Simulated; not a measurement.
## Stack of 1T-SnS2 under 1T-ZnBr2, upper layer turned by 180° in a perpendicular field

Aim: how the stack of 1T-SnS2 under 1T-ZnBr2, upper layer turned by 180° screens a field along its normal, and what the field does to its bands. A positive field points along +c.

Method: plane-wave DFT, PBE-D3(BJ), built-in PAW.

**1. The starting structure**

The cell holds 6 atoms: 2 S, 1 Sn, 2 Br and 1 Zn. Its edges and angles: a = 3.507 Å, b = 3.507 Å, c = 46.442 Å, α = 90.0°, β = 90.0°, γ = 120.0°. Regions: layer 1: 1T-SnS2, 3 atoms (2 S and 1 Sn); layer 2: 1T-ZnBr2, 3 atoms (2 Br and 1 Zn). Vacuum lies along c.

**2. Relaxation**

The starting cell is a guess, so the in-plane lattice and the atoms are relaxed first, with the slab cut off from its images along the normal.

input.yaml

```yaml
crystal:
  lattice:
    - [3.507297, 0.0, 0.0]
    - [-1.7536485, 3.0374083006, 0.0]
    - [0.0, 0.0, 46.4417996153]
  atoms:
    - { symbol: S, position: [0.6666666667, 0.3333333333, 0.4166505209] }
    - { symbol: Sn, position: [0.0, 0.0, 0.4361929036] }
    - { symbol: S, position: [0.3333333333, 0.6666666667, 0.4557352863] }
    - { symbol: Br, position: [0.6666666667, 0.3333333333, 0.522485499] }
    - { symbol: Zn, position: [0.3333333333, 0.6666666667, 0.552917489] }
    - { symbol: Br, position: [0.0, 0.0, 0.5833494791] }
  periodic: [true, true, false]
kpoints:
  mp_grid: { grid: [12, 12, 1] }
hamiltonian:
  xc: pbe
  dispersion: d3bj
scf:
  occupations: { method: fermi_dirac, width: 0.05 }
  convergence: { dr2_threshold: 1.0e-09 }
relax:
  f_tol: 0.004
  max_steps: 90
  cell: {}
output:
  write_potential: true
  write_density: true
  volumetric_format: npy
```

On the command line:

```bash
> dft run input.yaml --threads 2 --pin off --max-ram 3072MiB --backend cpu --events-out ev --progress --plain --runs-dir out
```

Numbers of over 12 decimals in the logs are rounded to 6 here.

Output:

```text
Warning: relax.cell: scf.convergence.dr2_threshold = 1e-9 eV is looser than the 1.9061448976e-10 eV advised for a relaxation that steers and ends on the stress (1e-10 eV for each atom of the cell: 6, times the square of relax.cell.stress_2d_tol = 0.05 N/m over 17.7 Å (the atoms' height at the walk's start and 5 Å past either face), 2.818e-2 GPa, over a crystal's default 0.05). What an SCF threshold leaves in a stress goes as its square root, and in the free energy as the threshold itself, and one threshold admits the most on a small cell: [figures from the program's tests cut] Set scf.convergence.dr2_threshold to 1.9061448976e-10 eV or tighter. [rest of the remark cut]
Engine: dft, x86_64-unknown-linux-gnu
Pseudopotentials: kind: paw
Pseudopotential: S, paw, valence charge 6, recommended cutoff 420 eV (normal), S.paw
Pseudopotential: Sn, paw, valence charge 14, recommended cutoff 420 eV (normal), Sn.paw
Pseudopotential: Br, paw, valence charge 7, recommended cutoff 420 eV (normal), Br.paw
Pseudopotential: Zn, paw, valence charge 12, recommended cutoff 420 eV (normal), Zn.paw
Functional definition: PBE
  parameter kappa = 0.804
  parameter beta = 0.066725
  exchange = pbe_x(kappa = kappa, mu = beta*pi^2/3)
  correlation = pbe_c(beta = beta)
Crystal: 6 atoms, lattice volume = 494.749 Å³
Basis set: ecut = 420 eV, 9617 PW (Γ), exchange–correlation on 48×48×640 points (8 copies of the dense FFT grid, shifted against one another)
Bands: 32, of which v1, the nominal top of the filled ones, is band 26 counted from 1 (25 counted from 0)
Symmetry: 6 space group operations
Space group: P3m1 (ITA 156), of the structure as read, at distance tolerance 7.9e-5 Å
k-points: 19 of 144 (time reversal used)
Non-local potential: S, projectors of the file, l = 0: 2, l = 1: 2, l = 2: 2
Non-local potential: Sn, projectors of the file, l = 0: 2, l = 1: 2, l = 2: 2, l = 3: 2
Non-local potential: Br, projectors of the file, l = 0: 2, l = 1: 2, l = 2: 2
Non-local potential: Zn, projectors of the file, l = 0: 2, l = 1: 2, l = 2: 3, l = 3: 1
PAW form: soft (Blöchl's): semilocal exchange-correlation on the pseudo side does not see the compensation charge
PAW one-centre angular grid: S, 110 points (default); XC on 64 Gauss nodes
PAW one-centre angular grid: Sn, 590 points (default); XC on 64 Gauss nodes
PAW one-centre angular grid: Br, 110 points (default); XC on 64 Gauss nodes
PAW one-centre angular grid: Zn, 590 points (default); XC on 64 Gauss nodes
Initial density: superposition of atomic densities (neutral atoms: chi_scale 0, normalization atom), corrected by the library's trained network
Initial wavefunctions: pseudopotential atomic-orbital guess
Functional: x = pbe(κ = 0.804, μ = 0.219515), c = pbe(β = 0.066725)
SCF iter   1: F=—  HF=-16712.272347 eV  |F-HF|=—  |Δ(HF+E_count)|=         —  Δρ=1.82e-3  dr2=2.13e-2  ethr=1.77e-3  ⟨swp⟩=23.6  Hψ=6550  notcnv=0
preconditioner: auto → Resta (q_TF=auto, 1.874 Å⁻¹)  ε∞=1.7  [insulator: Δε(μ)=2.506 eV  Ē_g=14.416 eV  σ=0.050 eV  W_gap=1.00  n_scr=26 (ndim 8)  ℏωp=12.0 eV  f_vac=0.750  D(μ)=0.00/eV (n_scr^D=0)  ε∞_Penn≈1.7  vacuum switching on, ρ_ref=1.5e-2 e/Å³]
SCF iter   2: F=—  HF=-16712.267440 eV  |F-HF|=—  |Δ(HF+E_count)|=   4.91e-3  Δρ=8.36e-4  dr2=6.93e-3  ethr=4.09e-5  ⟨swp⟩=4.1  Hψ=1894  notcnv=0  defer=24
SCF iter   3: F=—  HF=-16712.266516 eV  |F-HF|=—  |Δ(HF+E_count)|=   9.24e-4  Δρ=4.72e-4  dr2=1.86e-3  ethr=1.33e-5  ⟨swp⟩=3.6  Hψ=1482  notcnv=0  defer=24
SCF iter   4: F=—  HF=-16712.266794 eV  |F-HF|=—  |Δ(HF+E_count)|=   2.78e-4  Δρ=2.36e-4  dr2=3.81e-4  ethr=3.57e-6  ⟨swp⟩=2.9  Hψ=1037  notcnv=0  defer=24
SCF iter   5: F=—  HF=-16712.266981 eV  |F-HF|=—  |Δ(HF+E_count)|=   1.87e-4  Δρ=7.78e-5  dr2=4.08e-5  ethr=7.32e-7  ⟨swp⟩=3.4  Hψ=1304  notcnv=0  defer=24
SCF iter   6: F=—  HF=-16712.267015 eV  |F-HF|=—  |Δ(HF+E_count)|=   3.31e-5  Δρ=2.58e-5  dr2=2.21e-6  ethr=7.84e-8  ⟨swp⟩=3.6  Hψ=1337  notcnv=0  defer=24
SCF iter   7: F=—  HF=-16712.267075 eV  |F-HF|=—  |Δ(HF+E_count)|=   6.08e-5  Δρ=7.97e-6  dr2=3.06e-7  ethr=4.24e-9  ⟨swp⟩=3.4  Hψ=1565  notcnv=0  defer=24
SCF iter   8: F=—  HF=-16712.267076 eV  |F-HF|=—  |Δ(HF+E_count)|=   3.97e-7  Δρ=2.70e-6  dr2=3.26e-8  ethr=5.89e-10  ⟨swp⟩=2.6  Hψ=1227  notcnv=0  defer=24
SCF iter   9: F=—  HF=-16712.267076 eV  |F-HF|=—  |Δ(HF+E_count)|=   4.34e-8  Δρ=1.19e-6  dr2=8.69e-9  ethr=6.27e-11  ⟨swp⟩=3.9  Hψ=1592  notcnv=0  defer=24
SCF iter  10: F=-16712.267076 eV  HF=-16712.267076 eV  |F-HF|=1.77e-9  |Δ(HF+E_count)|=  4.91e-10  Δρ=3.19e-7  dr2=4.01e-10  ethr=1.92e-12  ⟨swp⟩=12.3  Hψ=6372  notcnv=0
SCF 1 converged in 10 iterations: F = -16712.267076 eV  dr2 = 4.01e-10
  greatest PAW one-centre occupation: 0.995 electrons in one spin orbital (limit 2), on the Sn atom at site 1 (counted from 0), in its partial waves of l = 2
relax step   1: F+E_penalty+E_count = -16712.26707578 eV  Δ(F+E_penalty+E_count) = +0.000e0 eV  max|allowed force component| = 9.549e0 eV/Å  Δτ_max = 0.0000 Å  P = +54.150 N/m  Ω = 494.749 Å³  fix = [c, alpha, beta]  reactions: c +0.000 N/m  (10 SCF iters, accepted)
Crystal: 6 atoms, lattice volume = 508.123 Å³
Basis set: ecut = 420 eV, 9845 PW (Γ), exchange–correlation on 48×48×640 points (8 copies of the dense FFT grid, shifted against one another)
Initial density: handed on by an earlier stage of this run
Initial wavefunctions: those handed on with the density
iter 1 solved again at ethr=5.11e-4 eV; its pass at ethr=3.10e-3 eV (dr2=2.66e-1 eV) is discarded
SCF iter   1: F=—  HF=-16716.124360 eV  |F-HF|=—  |Δ(HF+E_count)|=         —  Δρ=5.32e-3  dr2=2.65e-1  ethr=5.11e-4  ⟨swp⟩=2.2  Hψ=5354  notcnv=0
preconditioner: auto → Resta (q_TF=auto, 1.866 Å⁻¹)  ε∞=1.7  [insulator: Δε(μ)=2.126 eV  Ē_g=14.082 eV  σ=0.050 eV  W_gap=1.00  n_scr=26 (ndim 8)  ℏωp=11.9 eV  f_vac=0.747  D(μ)=0.00/eV (n_scr^D=0)  ε∞_Penn≈1.7  vacuum switching on, ρ_ref=1.4e-2 e/Å³]
SCF iter   2: F=—  HF=-16716.058467 eV  |F-HF|=—  |Δ(HF+E_count)|=   6.59e-2  Δρ=2.10e-3  dr2=1.20e-2  ethr=5.09e-4  ⟨swp⟩=4.7  Hψ=1357  notcnv=0  defer=3
SCF iter   3: F=—  HF=-16716.057264 eV  |F-HF|=—  |Δ(HF+E_count)|=   1.20e-3  Δρ=1.09e-3  dr2=3.00e-3  ethr=2.31e-5  ⟨swp⟩=2.7  Hψ=1284  notcnv=0  defer=19
SCF iter   4: F=—  HF=-16716.057827 eV  |F-HF|=—  |Δ(HF+E_count)|=   5.62e-4  Δρ=3.56e-4  dr2=3.16e-3  ethr=5.77e-6  ⟨swp⟩=3.6  Hψ=1366  notcnv=0  defer=19
SCF iter   5: F=—  HF=-16716.057308 eV  |F-HF|=—  |Δ(HF+E_count)|=   5.19e-4  Δρ=8.86e-5  dr2=5.93e-5  ethr=5.77e-6  ⟨swp⟩=2.5  Hψ=866  notcnv=0  defer=18
[...]
[... from here on, the SCF cycles and remarks between the steps are left out ...]
relax step   4: F+E_penalty+E_count = -16718.57248543 eV  Δ(F+E_penalty+E_count) = -6.739e-1 eV  max|allowed force component| = 8.502e-1 eV/Å  Δτ_max = 0.1942 Å  P = +6.731 N/m  Ω = 523.911 Å³  energy of the carried Pulay correction = -5.134e-3 eV  fix = [c, alpha, beta]  reactions: c +0.000 N/m  (11 SCF iters, accepted)
relax step   5: F+E_penalty+E_count = -16718.76632326 eV  Δ(F+E_penalty+E_count) = -1.938e-1 eV  max|allowed force component| = 3.137e-1 eV/Å  Δτ_max = 0.1946 Å  P = +1.807 N/m  Ω = 545.507 Å³  energy of the carried Pulay correction = -8.751e-3 eV  fix = [c, alpha, beta]  reactions: c +0.000 N/m  (12 SCF iters, accepted)
relax step   6: F+E_penalty+E_count = -16718.78710878 eV  Δ(F+E_penalty+E_count) = -2.079e-2 eV  max|allowed force component| = 1.698e-1 eV/Å  Δτ_max = 0.1834 Å  P = -0.303 N/m  Ω = 547.972 Å³  energy of the carried Pulay correction = -9.154e-3 eV  fix = [c, alpha, beta]  reactions: c -0.000 N/m  (11 SCF iters, accepted)
relax step   7: F+E_penalty+E_count = -16718.79292854 eV  Δ(F+E_penalty+E_count) = -5.820e-3 eV  max|allowed force component| = 2.164e-2 eV/Å  Δτ_max = 0.0517 Å  P = +0.084 N/m  Ω = 549.584 Å³  energy of the carried Pulay correction = -9.416e-3 eV  fix = [c, alpha, beta]  reactions: c +0.000 N/m  (10 SCF iters, accepted)
relax step   8: F+E_penalty+E_count = -16718.79292693 eV  Δ(F+E_penalty+E_count) = +1.609e-6 eV  max|allowed force component| = 5.820e-3 eV/Å  Δτ_max = 0.0098 Å  P = -0.045 N/m  Ω = 550.186 Å³  energy of the carried Pulay correction = -9.514e-3 eV  fix = [c, alpha, beta]  reactions: c -0.000 N/m  (8 SCF iters, accepted)
relax step   9: F+E_penalty+E_count = -16718.79298356 eV  Δ(F+E_penalty+E_count) = -5.663e-5 eV  max|allowed force component| = 2.580e-4 eV/Å  Δτ_max = 0.0009 Å  P = -0.002 N/m  Ω = 549.908 Å³  energy of the carried Pulay correction = -9.469e-3 eV  fix = [c, alpha, beta]  reactions: c -0.000 N/m  (7 SCF iters, accepted)
relax step  10: F+E_penalty+E_count = -16718.79757517 eV  Δ(F+E_penalty+E_count) = -4.592e-3 eV  max|allowed force component| = 1.901e-3 eV/Å  Δτ_max = 0.0000 Å  P = -0.066 N/m  Ω = 549.908 Å³  fix = [c, alpha, beta]  reactions: c -0.000 N/m  stress off target by 6.61e-2 N/m on what of the cell is left free  SCF on the basis re-selected at this cell (its energy is not comparable with the rows above)  (7 SCF iters)
relax step  11: F+E_penalty+E_count = -16718.79762461 eV  Δ(F+E_penalty+E_count) = -4.944e-5 eV  max|allowed force component| = 1.327e-4 eV/Å  Δτ_max = 0.0008 Å  P = -0.004 N/m  Ω = 549.479 Å³  energy of the carried Pulay correction = +3.012e-5 eV  fix = [c, alpha, beta]  reactions: c -0.000 N/m  (7 SCF iters, accepted)
iter 1 solved again at ethr=1.76e-6 eV; its pass at ethr=3.10e-3 eV (dr2=9.14e-4 eV) is discarded
SCF iter   1: F=—  HF=-16718.797537 eV  |F-HF|=—  |Δ(HF+E_count)|=         —  Δρ=2.47e-6  dr2=1.77e-8  ethr=1.76e-6  ⟨swp⟩=4.5  Hψ=7611  notcnv=0
eigensolver tolerance schedule: the retry pair's looser diagonalisation over-reported the residual by 51725.87 of it (diagonalisation noise at an unbounded share of the residual, at the tolerance the schedule requests for it); recorded, not acted on — ethr = c·dr2/N_el stays at c = 1.0e-1
SCF iter   2: F=—  HF=-16718.797593 eV  |F-HF|=—  |Δ(HF+E_count)|=   5.59e-5  Δρ=1.81e-6  dr2=1.35e-8  ethr=3.40e-11  ⟨swp⟩=7.0  Hψ=3106  notcnv=0
SCF iter   3: F=—  HF=-16718.797593 eV  |F-HF|=—  |Δ(HF+E_count)|=   3.86e-9  Δρ=1.03e-6  dr2=3.42e-9  ethr=2.60e-11  ⟨swp⟩=2.6  Hψ=1062  notcnv=0
SCF iter   4: F=—  HF=-16718.797593 eV  |F-HF|=—  |Δ(HF+E_count)|=  4.47e-10  Δρ=5.70e-7  dr2=5.96e-9  ethr=6.58e-12  ⟨swp⟩=2.4  Hψ=1127  notcnv=0
SCF iter   5: F=-16718.797593 eV  HF=-16718.797593 eV  |F-HF|=3.31e-10  |Δ(HF+E_count)|=  6.18e-10  Δρ=1.54e-7  dr2=4.89e-10  ethr=1.92e-12  ⟨swp⟩=15.2  Hψ=6274  notcnv=0
SCF 12 converged in 5 iterations: F = -16718.797593 eV  dr2 = 4.89e-10
relax step  12: F+E_penalty+E_count = -16718.79759277 eV  Δ(F+E_penalty+E_count) = +3.183e-5 eV  max|allowed force component| = 1.525e-4 eV/Å  Δτ_max = 0.0000 Å  P = -0.004 N/m  Ω = 549.479 Å³  fix = [c, alpha, beta]  reactions: c -0.000 N/m  stress off target by 3.81e-3 N/m on what of the cell is left free  SCF on the basis re-selected at this cell (its energy is not comparable with the rows above)  (5 SCF iters)
basis re-selected at this cell: Δ(F+E_penalty+E_count) = +3.183e-5 eV, ΔP = +0.000 N/m vs the last step (what re-selecting the basis moved, of the pressure what is left beyond the Pulay correction that the steps carried, after the strain that the cell walked since its last selection, with what the two solves' SCF thresholds leave and, on support functions, any second-order correction that the steps lacked; it is no m [...]
SCF converged after 5 iterations
Free energy (F): -16718.797593 eV
Harris-Foulkes:  -16718.797593 eV  (|F-HF|=3.31e-10)
Internal energy: -16718.797593 eV  (E = F + TS)
E sigma→0 (E₀):  -16718.797593 eV
Entropy (-TS):   -0.000000 eV (-0.000 meV/atom)
Fermi energy:    -5.936221 eV
--- Per-component energies (eV) ---
  E_band       = -769.455104
  E_kinetic    = 797.269818
  E_local      = -166674.412833  (includes V_loc(G=0)·N_el)
  E_nonlocal   = 786.244895
  E_hartree    = 82824.780244
  E_xc         = -1238.903502
  E_vxc        = -525.378655  (∫ρ·V_xc dr)
  E_paw        = -11668.977888  (= ΣΔE_a)
  E_vpaw       = -802.741251  (= ΣTr[D̂ρ^β])
  E_aug_tail   = -0.000373  (compensation charges beyond the density's cutoff)
  E_ewald      = 78456.745101
  E_disp       = -1.543054  (pairwise vdW)
  E_smearing   = -0.000000  (= −TS)
  E_closure    = -0.000000  (closes the sum)
  Σ components = -16718.797593   (vs F -16718.797593, Δ=0.00e0)
--- Forces (eV/Å), atoms counted from 1 ---
  atom   1  S      0.00000000    -0.00000000    -0.00015287
  atom   2  Sn     0.00000000     0.00000000    -0.00007217
  atom   3  S      0.00000000     0.00000000     0.00009781
  atom   4  Br    -0.00000000     0.00000000    -0.00008687
  atom   5  Zn     0.00000000    -0.00000000     0.00012746
  atom   6  Br     0.00000000    -0.00000000     0.00008431
  max |Σ_I F_I| component: 2.32e-6 eV/Å
--- 2D stress c σ (N/m, compression-positive) ---
       -0.003806      -0.000000       0.000000
       -0.000000      -0.003806       0.000000
        0.000000       0.000000      -0.000000
  P = ½ c Tr σ = -0.0038 N/m
--- Band table (eV; the first three rows and the last of 19) ---
  k-point 0: bands = [... 22 lower, -6.9703, -6.9703, -6.8839, -6.8839, -4.4201, -3.0968, -2.9668, -1.3768, ... 2 higher]
  k-point 1: bands = [... 22 lower, -7.1611, -7.1240, -6.9588, -6.8106, -4.1172, -2.8706, -2.5888, -1.4493, ... 2 higher]
  k-point 2: bands = [... 22 lower, -7.6544, -7.1194, -6.9884, -6.7806, -3.8928, -2.5420, -2.0628, -1.0891, ... 2 higher]
  k-point 18: bands = [... 22 lower, -7.8043, -7.6910, -7.3616, -7.2436, -4.0991, -2.7059, -0.5935, -0.5535, ... 2 higher]
  the weakly bound empty levels are not read free of the cell's end (no_gap_told)
--- Relaxed structure (10 steps of the walk, 10 accepted, 2 SCFs on fresh bases) ---
  F+E_penalty+E_count = -16718.79759277 eV   max|allowed force component| = 1.525e-4 eV/Å   (the final SCF, on the basis selected at the relaxed cell)
  cell:  # Å, volume = 549.4788 Å³
    - [3.696201, 6.990869576267389e-18, 0]
    - [-1.848101, 3.201004, 0]
    - [0, 0, 46.4417996153]
  atoms:
    - { symbol: S, position: [0.666667, 0.333333, 0.397382] }
    - { symbol: Sn, position: [-1.0438371584303381e-17, 0, 0.429092] }
    - { symbol: S, position: [0.333333, 0.666667, 0.460758] }
    - { symbol: Br, position: [0.666667, 0.333333, 0.527611] }
    - { symbol: Zn, position: [0.333333, 0.666667, 0.559991] }
    - { symbol: Br, position: [1.3447969870049039e-17, 0, 0.592497] }
```

It took 11 min on 2 threads of Intel Xeon at 2.50GHz (Skylake/Cascade Lake), shared host; peak memory 0.88 GiB.

Step by step:

| step | energy less that of the first step (eV) | largest force component (eV/Å) | volume (Å³) |
| --- | --- | --- | --- |
| 1 | 0.0000 | 9.5487 | 494.75 |
| 2 | -3.7904 | 5.9826 | 508.12 |
| 3 | -5.6315 | 2.9913 | 514.17 |
| 4 | -6.3054 | 0.8502 | 523.91 |
| 5 | -6.4992 | 0.3137 | 545.51 |
| 6 | -6.5200 | 0.1698 | 547.97 |
| 7 | -6.5259 | 0.0216 | 549.58 |
| 8 | -6.5259 | 0.0058 | 550.19 |
| 9 | -6.5259 | 0.0003 | 549.91 |
| 10* | -6.5305 | 0.0019 | 549.91 |
| 11 | -6.5305 | 0.0001 | 549.48 |
| 12* | -6.5305 | 0.0002 | 549.48 |

Relaxation steps marked * repeat the geometry before them on a plane-wave basis chosen anew for their cell, so energy and pressure can jump there.

The run keeps the 6 symmetry operations that it works with, so distortions that break them were not tested.

| cell as run | before | after | change |
| --- | --- | --- | --- |
| a (Å) | 3.507 | 3.696 | +5.4 % |
| b (Å) | 3.507 | 3.696 | +5.4 % |

The atoms that moved most (Å, along periodic axes as changes of fractional coordinates times the final cell, across vacuum about the mean position):

| atom | dx | dy | dz | length |
| --- | --- | --- | --- | --- |
| S1 | 0.000 | 0.000 | -0.895 | 0.895 |
| Br6 | 0.000 | 0.000 | 0.425 | 0.425 |
| Sn2 | 0.000 | 0.000 | -0.330 | 0.330 |
| Zn5 | 0.000 | 0.000 | 0.328 | 0.328 |
| Br4 | 0.000 | 0.000 | 0.238 | 0.238 |
| S3 | 0.000 | 0.000 | 0.233 | 0.233 |

Final coordinates:

```xyz
6
Lattice="3.6962 0.0000 0.0000 -1.8481 3.2010 0.0000 0.0000 0.0000 46.4418" Properties=species:S:1:pos:R:3
S     1.8481    1.0670   18.4551
Sn    0.0000    0.0000   19.9278
S     0.0000    2.1340   21.3984
Br    1.8481    1.0670   24.5032
Zn    0.0000    2.1340   26.0070
Br    0.0000    0.0000   27.5166
```

The lattice constant a goes from 3.507 to 3.696 Å.

(Continued in part 2 of 2.)

[Logs are printed without paths, hosts, clocks, repeated set-up lines and the standing remarks that a program may print on its own settings, such as how far it seeks lower states.]

[Hosts, paths, dates, database ids (printed as entryN), source tags and the programs' standing remarks are cut or masked in the printed files.]

[Maps of the electrostatic potential energy from the program leave out the sawtooth potential of an applied field or a dipole correction, so their vacuum need not be flat; planar profiles and work functions include it.]
